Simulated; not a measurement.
# B on Au(111): change of the work function, part 2 of 4

How does B on the fcc site change the work function of Au(111) as the layer fills?

Plane-wave DFT, PBE, built-in PAW.

So far, work function, upper face (eV): step 2 (the clean slab) 5.16.

## Step 3: The covered slab, k-mesh 4×4×1, coverage 0.111 ML

System of this step: BAu36 (B/Au(111)). The cell holds 37 atoms: 36 Au and 1 B. Its edges and angles: a = 8.655 Å, b = 8.655 Å, c = 26.828 Å, α = 90.0°, β = 90.0°, γ = 60.0°. Vacuum lies along c.

The clean slab as it ended is repeated in the plane and the adsorbate is set on one face; the cell's size fixes the coverage, and the k-mesh shrinks with it to keep the sampling density about even. Adsorbate and upper layers relax, since the dipole depends on the height.

input.yaml reads:

```yaml
crystal:
  lattice:
    - [8.6549870016, 0.0, 0.0]
    - [4.3274935008, 7.4954386128, 0.0]
    - [0.0, 0.0, 26.8284344224]
  atoms:
    - { symbol: Au, position: [0.0, 0.0, 0.3354649719] }
    - { symbol: Au, position: [0.1111111111, 0.1111111111, 0.4232669309] }
    - { symbol: Au, position: [0.2222222222, 0.2222222222, 0.5141035983] }
    - { symbol: Au, position: [0.0, 0.0, 0.6072694796] }
    - { symbol: Au, position: [0.0, 0.3333333333, 0.3354649719] }
    - { symbol: Au, position: [0.1111111111, 0.4444444444, 0.4232669309] }
    - { symbol: Au, position: [0.2222222222, 0.5555555556, 0.5141035983] }
    - { symbol: Au, position: [0.0, 0.3333333333, 0.6072694796] }
    - { symbol: Au, position: [0.0, 0.6666666667, 0.3354649719] }
    - { symbol: Au, position: [0.1111111111, 0.7777777778, 0.4232669309] }
    - { symbol: Au, position: [0.2222222222, 0.8888888889, 0.5141035983] }
    - { symbol: Au, position: [0.0, 0.6666666667, 0.6072694796] }
    - { symbol: Au, position: [0.3333333333, 0.0, 0.3354649719] }
    - { symbol: Au, position: [0.4444444444, 0.1111111111, 0.4232669309] }
    - { symbol: Au, position: [0.5555555556, 0.2222222222, 0.5141035983] }
    - { symbol: Au, position: [0.3333333333, 0.0, 0.6072694796] }
    - { symbol: Au, position: [0.3333333333, 0.3333333333, 0.3354649719] }
    - { symbol: Au, position: [0.4444444444, 0.4444444444, 0.4232669309] }
    - { symbol: Au, position: [0.5555555556, 0.5555555556, 0.5141035983] }
    - { symbol: Au, position: [0.3333333333, 0.3333333333, 0.6072694796] }
    - { symbol: Au, position: [0.3333333333, 0.6666666667, 0.3354649719] }
    - { symbol: Au, position: [0.4444444444, 0.7777777778, 0.4232669309] }
    - { symbol: Au, position: [0.5555555556, 0.8888888889, 0.5141035983] }
    - { symbol: Au, position: [0.3333333333, 0.6666666667, 0.6072694796] }
    - { symbol: Au, position: [0.6666666667, 0.0, 0.3354649719] }
    - { symbol: Au, position: [0.7777777778, 0.1111111111, 0.4232669309] }
    - { symbol: Au, position: [0.8888888889, 0.2222222222, 0.5141035983] }
    - { symbol: Au, position: [0.6666666667, 0.0, 0.6072694796] }
    - { symbol: Au, position: [0.6666666667, 0.3333333333, 0.3354649719] }
    - { symbol: Au, position: [0.7777777778, 0.4444444444, 0.4232669309] }
    - { symbol: Au, position: [0.8888888889, 0.5555555556, 0.5141035983] }
    - { symbol: Au, position: [0.6666666667, 0.3333333333, 0.6072694796] }
    - { symbol: Au, position: [0.6666666667, 0.6666666667, 0.3354649719] }
    - { symbol: Au, position: [0.7777777778, 0.7777777778, 0.4232669309] }
    - { symbol: Au, position: [0.8888888889, 0.8888888889, 0.5141035983] }
    - { symbol: Au, position: [0.6666666667, 0.6666666667, 0.6072694796] }
    - { symbol: B, position: [0.1111111111, 0.1111111111, 0.6645350281] }
kpoints:
  mp_grid: { grid: [4, 4, 1] }
hamiltonian:
  xc: pbe
scf:
  occupations: { method: fermi_dirac, width: 0.1 }
  convergence: { dr2_threshold: 1.0e-08 }
efield:
  axis: 3
  dipole_correction: true
  ramp_position: 0.97
  ramp_width: 0.06
relax:
  f_tol: 0.02
  max_steps: 60
  constraints:
    - { sites: [0, 1, 4, 5, 8, 9, 12, 13, 16, 17, 20, 21, 24, 25, 28, 29, 32, 33] }
output:
  write_potential: true
  write_density: true
  volumetric_format: npy
```

Launch:

```
$ dft run input.yaml --threads 4 --pin off --max-ram 16384MiB --backend cpu --events-out ev --progress --plain --runs-dir out
```

Numbers of over 12 decimals in the logs are rounded to 6 here.

Output:

```text
[...]
Crystal: 37 atoms, lattice volume = 1740.439 Å³
Basis set: ecut = 420 eV, 34043 PW (Γ), exchange–correlation on 120×120×360 points (8 copies of the dense FFT grid, shifted against one another)
Bands: 413, of which v1, the nominal top of the filled ones, is band 344 counted from 1 (343 counted from 0)
Symmetry: 6 space group operations
[...]
k-points: 4 of 16 (time reversal used)
[...]
SCF iter   1: F=—  HF=-473523.608638 eV  |F-HF|=—  |Δ(HF+E_count)|=         —  Δρ=3.20e-3  dr2=2.73e0  ethr=1.77e-3  p=-0.071 e·Å  D=-7.42e-3 V/Å  ΔV_dip=0.20 eV  dr2_dipole=6.08e-2  V_vac-E_F(+/−)=4.89/4.69 eV  ⟨swp⟩=6.8  Hψ=6581  notcnv=0  defer=164
[...]
SCF iter  10: F=-473523.507505 eV  HF=-473523.507505 eV  |F-HF|=2.50e-8  |Δ(HF+E_count)|=   1.62e-7  Δρ=2.87e-7  dr2=1.91e-9  ethr=1.46e-12  p=-0.038 e·Å  D=-3.98e-3 V/Å  ΔV_dip=0.11 eV  dr2_dipole=1.41e-11  V_vac-E_F(+/−)=5.27/5.16 eV  ⟨swp⟩=9.8  Hψ=10554  notcnv=0
SCF 1 converged in 10 iterations: F = -473523.507505 eV  dr2 = 1.91e-9
[...]
relax step   1: F+E_penalty+E_count = -473523.50750461 eV  Δ(F+E_penalty+E_count) = +0.000e0 eV  max|allowed force component| = 2.152e0 eV/Å  Δτ_max = 0.0000 Å  (10 SCF iters, accepted)
[...]
SCF iter  10: F=-473523.963332 eV  HF=-473523.963332 eV  |F-HF|=2.42e-8  |Δ(HF+E_count)|=   2.98e-8  Δρ=2.05e-7  dr2=1.19e-9  ethr=1.46e-12  p=-0.025 e·Å  D=-2.60e-3 V/Å  ΔV_dip=0.07 eV  dr2_dipole=1.13e-10  V_vac-E_F(+/−)=5.24/5.17 eV  ⟨swp⟩=9.0  Hψ=10378  notcnv=0
SCF 2 converged in 10 iterations: F = -473523.963332 eV  dr2 = 1.19e-9
[...]
relax step   2: F+E_penalty+E_count = -473523.96333175 eV  Δ(F+E_penalty+E_count) = -4.558e-1 eV  max|allowed force component| = 1.549e0 eV/Å  Δτ_max = 0.1947 Å  (10 SCF iters, accepted)
SCF iter   1: F=—  HF=-473524.158399 eV  |F-HF|=—  |Δ(HF+E_count)|=         —  Δρ=3.58e-3  dr2=2.79e-1  ethr=2.40e-4  p=-0.025 e·Å  D=-2.60e-3 V/Å  ΔV_dip=0.07 eV  dr2_dipole=4.55e-3  V_vac-E_F(+/−)=5.24/5.17 eV  ⟨swp⟩=6.0  Hψ=5272  notcnv=0  defer=164
[...]
SCF iter   9: F=-473524.088138 eV  HF=-473524.088138 eV  |F-HF|=4.15e-8  |Δ(HF+E_count)|=   1.31e-7  Δρ=4.37e-7  dr2=4.47e-9  ethr=1.46e-12  p=-0.006 e·Å  D=-6.22e-4 V/Å  ΔV_dip=0.02 eV  dr2_dipole=4.08e-10  V_vac-E_F(+/−)=5.19/5.17 eV  ⟨swp⟩=9.8  Hψ=11110  notcnv=0
SCF 3 converged in 9 iterations: F = -473524.088138 eV  dr2 = 4.47e-9
relax step   3: F+E_penalty+E_count = -473524.08813786 eV  Δ(F+E_penalty+E_count) = -1.248e-1 eV  max|allowed force component| = 9.993e-1 eV/Å  Δτ_max = 0.1948 Å  (9 SCF iters, accepted)
[...]
relax step   4: F+E_penalty+E_count = -473524.17401303 eV  Δ(F+E_penalty+E_count) = -8.588e-2 eV  max|allowed force component| = 2.891e-1 eV/Å  Δτ_max = 0.1836 Å  (9 SCF iters, accepted)
[...]
relax step   5: F+E_penalty+E_count = -473524.18608099 eV  Δ(F+E_penalty+E_count) = -1.207e-2 eV  max|allowed force component| = 6.085e-2 eV/Å  Δτ_max = 0.1269 Å  (9 SCF iters, accepted)
SCF iter   1: F=—  HF=-473524.188674 eV  |F-HF|=—  |Δ(HF+E_count)|=         —  Δρ=5.01e-4  dr2=4.82e-3  ethr=7.19e-6  p=-0.008 e·Å  D=-7.98e-4 V/Å  ΔV_dip=0.02 eV  dr2_dipole=3.33e-6  V_vac-E_F(+/−)=5.19/5.17 eV  ⟨swp⟩=6.0  Hψ=6049  notcnv=0  defer=23
[...]
SCF iter   7: F=-473524.187668 eV  HF=-473524.187668 eV  |F-HF|=5.23e-8  |Δ(HF+E_count)|=   2.55e-7  Δρ=5.85e-7  dr2=9.26e-9  ethr=1.46e-12  p=-0.007 e·Å  D=-7.40e-4 V/Å  ΔV_dip=0.02 eV  dr2_dipole=1.42e-10  V_vac-E_F(+/−)=5.19/5.17 eV  ⟨swp⟩=10.5  Hψ=11289  notcnv=0
SCF 6 converged in 7 iterations: F = -473524.187668 eV  dr2 = 9.26e-9
relax step   6: F+E_penalty+E_count = -473524.18766821 eV  Δ(F+E_penalty+E_count) = -1.587e-3 eV  max|allowed force component| = 5.473e-3 eV/Å  Δτ_max = 0.0210 Å  (7 SCF iters, accepted)
NSCF: frozen V_eff on 4 k-points
[...]
SCF converged after 7 iterations
Free energy (F): -473524.187668 eV
[...]
Internal energy: -473523.619675 eV  (E = F + TS)
E sigma→0 (E₀):  -473523.903672 eV
Entropy (-TS):   -0.567993 eV (-15.351 meV/atom)
Fermi energy:    3.962732 eV
Dipole field:    D = -0.000735 V/Å  (p = -0.007065 e·Å, saw-weighted, corrected)
Work function:   Φ+ = 5.1852 eV   Φ− = 5.1655 eV
[...]
--- Forces (eV/Å), atoms counted from 1 ---
  atom   1  Au    -0.00204788    -0.00118234    -0.52460793
  atom   2  Au    -0.00000000     0.00000000     0.48342569
  atom   3  Au     0.00458167     0.00264523     0.00120853
  atom   4  Au     0.00473978     0.00273652     0.00545782
  atom   5  Au     0.00000000     0.00236469    -0.52460793
  atom   6  Au     0.00824272    -0.00751887     0.50159679
  atom   7  Au     0.00184379    -0.00106451    -0.00125152
  atom   8  Au     0.00000000    -0.00547303     0.00545782
  atom   9  Au    -0.01316594     0.00760136    -0.48703016
  atom  10  Au     0.01063289    -0.00337897     0.50159679
  atom  11  Au    -0.00000000    -0.00529045     0.00120853
  atom  12  Au     0.00267716    -0.00154566     0.00073177
  atom  13  Au     0.00204788    -0.00118234    -0.52460793
  atom  14  Au    -0.00239017     0.01089784     0.50159679
  atom  15  Au     0.00000000     0.00212903    -0.00125152
  atom  16  Au    -0.00473978     0.00273652     0.00545782
  atom  17  Au    -0.00020095    -0.00011602    -0.49659442
  atom  18  Au    -0.00000000     0.00000000     0.47481548
  atom  19  Au    -0.00184379    -0.00106451    -0.00125152
  atom  20  Au    -0.00274728    -0.00158614     0.00182174
  atom  21  Au     0.00000000     0.00023204    -0.49659442
  atom  22  Au    -0.01063289    -0.00337897     0.50159679
  atom  23  Au    -0.00211516     0.00122119    -0.00054925
  atom  24  Au    -0.00000000     0.00317228     0.00182174
  atom  25  Au     0.00000000    -0.01520272    -0.48703016
  atom  26  Au     0.00239017     0.01089784     0.50159679
  atom  27  Au    -0.00458167     0.00264523     0.00120853
  atom  28  Au     0.00000000     0.00309132     0.00073177
  atom  29  Au     0.00020095    -0.00011602    -0.49659442
  atom  30  Au    -0.00824272    -0.00751887     0.50159679
  atom  31  Au    -0.00000000    -0.00244238    -0.00054925
  atom  32  Au     0.00274728    -0.00158614     0.00182174
  atom  33  Au     0.01316594     0.00760136    -0.48703016
  atom  34  Au    -0.00000000    -0.00000000     0.53962132
  atom  35  Au     0.00211516     0.00122119    -0.00054925
  atom  36  Au    -0.00267716    -0.00154566     0.00073177
  atom  37  B     -0.00000000     0.00000000    -0.00501171
  max |Σ_I F_I| component: 8.71e-6 eV/Å
--- Band table (eV) ---
  k-point 0: bands = [... 340 lower, 2.8888, 2.9238, 2.9238, 3.1679, 3.1679, 3.2138, 3.6924, 4.7621, ... 65 higher]
  k-point 1: bands = [... 340 lower, 2.8636, 2.9442, 3.0456, 3.7107, 3.8847, 3.9777, 4.2480, 4.4207, ... 65 higher]
  k-point 2: bands = [... 340 lower, 3.9117, 3.9493, 3.9694, 4.1564, 4.2138, 4.2288, 4.4236, 4.6562, ... 65 higher]
  k-point 3: bands = [... 340 lower, 3.7769, 3.9459, 3.9708, 4.0094, 4.1497, 4.2564, 4.3940, 4.5073, ... 65 higher]
--- Relaxed structure (6 steps of the walk, 6 accepted, 0 SCFs on fresh bases) ---
  F+E_penalty+E_count = -473524.18766821 eV   max|allowed force component| = 5.473e-3 eV/Å
  atoms:
    - { symbol: Au, position: [1.111111328069972e-11, 1.1111113280699722e-11, 0.335465] }
    - { symbol: Au, position: [0.111111, 0.111111, 0.423267] }
    - { symbol: Au, position: [0.221070, 0.221070, 0.515055] }
    - { symbol: Au, position: [-0.00982835, -0.00982835, 0.613929] }
    - { symbol: Au, position: [1.1111084274872951e-11, 0.333333, 0.335465] }
    - { symbol: Au, position: [0.111111, 0.444444, 0.423267] }
    - { symbol: Au, position: [0.221384, 0.555975, 0.513791] }
    - { symbol: Au, position: [-0.00982835, 0.352990, 0.613929] }
    - { symbol: Au, position: [-2.2222224060897133e-11, 0.666667, 0.335465] }
    - { symbol: Au, position: [0.111111, 0.777778, 0.423267] }
    - { symbol: Au, position: [0.221070, 0.891194, 0.515055] }
    - { symbol: Au, position: [-0.000727053, 0.667030, 0.606949] }
    - { symbol: Au, position: [0.333333, 1.1111113280699722e-11, 0.335465] }
    - { symbol: Au, position: [0.444444, 0.111111, 0.423267] }
    - { symbol: Au, position: [0.555975, 0.221384, 0.513791] }
    - { symbol: Au, position: [0.352990, -0.00982835, 0.613929] }
    - { symbol: Au, position: [0.333333, 0.333333, 0.335465] }
    - { symbol: Au, position: [0.444444, 0.444444, 0.423267] }
    - { symbol: Au, position: [0.555975, 0.555975, 0.513791] }
    - { symbol: Au, position: [0.334282, 0.334282, 0.606342] }
    - { symbol: Au, position: [0.333333, 0.666667, 0.335465] }
    - { symbol: Au, position: [0.444444, 0.777778, 0.423267] }
    - { symbol: Au, position: [0.553559, 0.889887, 0.514539] }
    - { symbol: Au, position: [0.334282, 0.664769, 0.606342] }
    - { symbol: Au, position: [0.666667, -2.2222204306928902e-11, 0.335465] }
    - { symbol: Au, position: [0.777778, 0.111111, 0.423267] }
    - { symbol: Au, position: [0.891194, 0.221070, 0.515055] }
    - { symbol: Au, position: [0.667030, -0.000727053, 0.606949] }
    - { symbol: Au, position: [0.666667, 0.333333, 0.335465] }
    - { symbol: Au, position: [0.777778, 0.444444, 0.423267] }
    - { symbol: Au, position: [0.889887, 0.553559, 0.514539] }
    - { symbol: Au, position: [0.664769, 0.334282, 0.606342] }
    - { symbol: Au, position: [0.666667, 0.666667, 0.335465] }
    - { symbol: Au, position: [0.777778, 0.777778, 0.423267] }
    - { symbol: Au, position: [0.889887, 0.889887, 0.514539] }
    - { symbol: Au, position: [0.667030, 0.667030, 0.606949] }
    - { symbol: B, position: [0.111111, 0.111111, 0.647119] }
```

The job ended after 15 min (4 threads of Arm Neoverse V2, shared host; peak memory 12 GiB).

The steps of the relaxation:

| step | energy less that of the first step (eV) | largest force component (eV/Å) |
| --- | --- | --- |
| 1 | 0.0000 | 2.1522 |
| 2 | -0.4558 | 1.5490 |
| 3 | -0.5806 | 0.9993 |
| 4 | -0.6665 | 0.2891 |
| 5 | -0.6786 | 0.0608 |
| 6 | -0.6802 | 0.0055 |

Forces are held to the 6 operations that the run works with; a distortion that breaks them can't arise in this run.

The atoms that moved most (Å):

| atom | dx | dy | dz | length |
| --- | --- | --- | --- | --- |
| B37 | 0.000 | 0.000 | -0.467 | 0.467 |
| Au8 | 0.000 | 0.147 | 0.179 | 0.232 |
| Au4 | -0.128 | -0.074 | 0.179 | 0.232 |
| Au16 | 0.128 | -0.074 | 0.179 | 0.232 |
| Au11 | 0.000 | 0.017 | 0.026 | 0.031 |
| Au3 | -0.015 | -0.009 | 0.026 | 0.031 |
| Au27 | 0.015 | -0.009 | 0.026 | 0.031 |
| Au32 | -0.012 | 0.007 | -0.025 | 0.029 |

The relaxed structure:

```
Au B
1.0
     8.65499    0.00000    0.00000
     4.32749    7.49544    0.00000
     0.00000    0.00000   26.82843
Au B
36 1
Cartesian
  0.0000 0.0000 9.0000
  1.4425 0.8328 11.3556
  2.8700 1.6570 13.8181
  -0.1276 -0.0737 16.4707
  1.4425 2.4985 9.0000
  2.8850 3.3313 11.3556
  4.3221 4.1673 13.7842
  1.4425 2.6458 16.4707
  2.8850 4.9970 9.0000
  4.3275 5.8298 11.3556
  5.7700 6.6799 13.8181
  2.8803 4.9997 16.2835
  2.8850 0.0000 9.0000
  4.3275 0.8328 11.3556
  5.7700 1.6594 13.7842
  3.0126 -0.0737 16.4707
  4.3275 2.4985 9.0000
  5.7700 3.3313 11.3556
  7.2179 4.1673 13.7842
  4.3398 2.5056 16.2672
  5.7700 4.9970 9.0000
  7.2125 5.8298 11.3556
  8.6420 6.6701 13.8043
  5.7700 4.9827 16.2672
  5.7700 0.0000 9.0000
  7.2125 0.8328 11.3556
  8.6700 1.6570 13.8181
  5.7700 -0.0054 16.2835
  7.2125 2.4985 9.0000
  8.6550 3.3313 11.3556
  10.0975 4.1492 13.8043
  7.2002 2.5056 16.2672
  8.6550 4.9970 9.0000
  10.0975 5.8298 11.3556
  11.5529 6.6701 13.8043
  8.6597 4.9997 16.2835
  1.4425 0.8328 17.3612
```

Numbers from this step:

| Quantity | Value |
| --- | --- |
| energy at zero smearing | -473523.9037 eV |
| work function, upper face | 5.185 eV |
| dipole along the normal | -0.007065 e·Å |

Running mean over 2.356 Å of the planar mean; the ramp of the sawtooth is left out. The electron's electrostatic potential energy less the Fermi level by z:

| z (Å) | electron's electrostatic potential energy less the Fermi level (eV) |
| --- | --- |
| 4 | 5.17 |
| 5 | 5.16 |
| 6 | 5.10 |
| 7 | 4.11 |
| 8 | -3.40 |
| 9 | -8.24 |
| 10 | -8.61 |
| 11 | -8.70 |
| 12 | -8.19 |
| 13 | -7.99 |
| 14 | -8.38 |
| 15 | -7.00 |
| 16 | -8.28 |
| 17 | -6.70 |
| 18 | 1.77 |
| 19 | 4.91 |
| 20 | 5.17 |
| 21 | 5.18 |
| 22 | 5.19 |
| 23 | 5.19 |

The relaxation took 6 steps and lowered the energy by 0.68 eV; the largest force on the free atoms ends at 0.0055 eV/Å.

The covered face has 5.19 eV, +0.02 eV against the clean one; the bare back face has moved by +0.08 eV, a measure of how thin the slab is.

(Continued in part 3 of 4.)

[Logs are printed without paths, hosts, clocks, repeated set-up lines and the standing remarks that a program may print on its own settings, such as how far it seeks lower states.]

[Hosts, paths, dates, database ids (printed as entryN), source tags and the programs' standing remarks are cut or masked in the printed files.]

[Maps of the electrostatic potential energy from the program leave out the sawtooth potential of an applied field or a dipole correction, so their vacuum need not be flat; planar profiles and work functions include it.]
